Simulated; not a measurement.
# The potential step between two gates: 1T-SnSSe bilayer, AA

Two oppositely charged gates put a neutral stack in a displacement field D. The voltage between them is D/ε₀ times an electrical distance, shorter than the real one because the stack screens.

Set-up. Plane waves with PAW datasets (the program's set soft_2), PBE-D3(BJ); isolated slab, charged sheets 5 Å from the outer atoms behind model barriers, atoms held. Voltages count from the uncharged case.

| run | D/ε₀ (V/nm) | step in an electron's potential, upper less lower gate (eV) |
| --- | --- | --- |
| run 1 | −1.810 | −1.578 |
| run 2 | 0.000 | 0.000 |
| run 3 | 0.905 | 0.788 |
| run 4 | 1.810 | 1.575 |
| run 5 | 2.714 | 2.361 |
| run 6 | 3.619 | ? |

**Question.** What value belongs in the row marked “?”, and how far can the other rows tell?

A least-squares line through the 5 rows shown has slope 0.8707 and intercept −0.0010; no row lies more than 0.001 eV off it. The size of the slope, 0.871 nm, is the electrical distance; the sheets are 1.899 nm apart, and screening reaches beyond the outer atoms. At 3.619 it gives 0.8707 × 3.619 + (−0.0010) = 3.150 eV, beyond the rows fitted. Rounding and scatter of the rows alone allow about ±0.001 eV there.

The run itself gives 3.146 eV: a miss of −0.004 eV, or 0.1 % of the value. Screening stays linear to within 1 % over this range.

**Limits.** The gates are model sheets, not atoms.

Wall times in the study that this comes from, which may hold more runs than are used here (PBE-D3(BJ), SnSeS, 6 atoms, cutoff 420 eV), all on 4 threads of Intel Xeon at 2.50GHz (Skylake/Cascade Lake), shared host:

| run | k-mesh | runs | wall time |
| --- | --- | --- | --- |
| cell relaxation | 12×12×1 | 1 | 5.4 min |
| SCF, bands and DOS | 24×24×1 | 3 | 2 to 2.4 min each |
| SCF and bands | 24×24×1 | 3 | 2.3 to 2.6 min each |
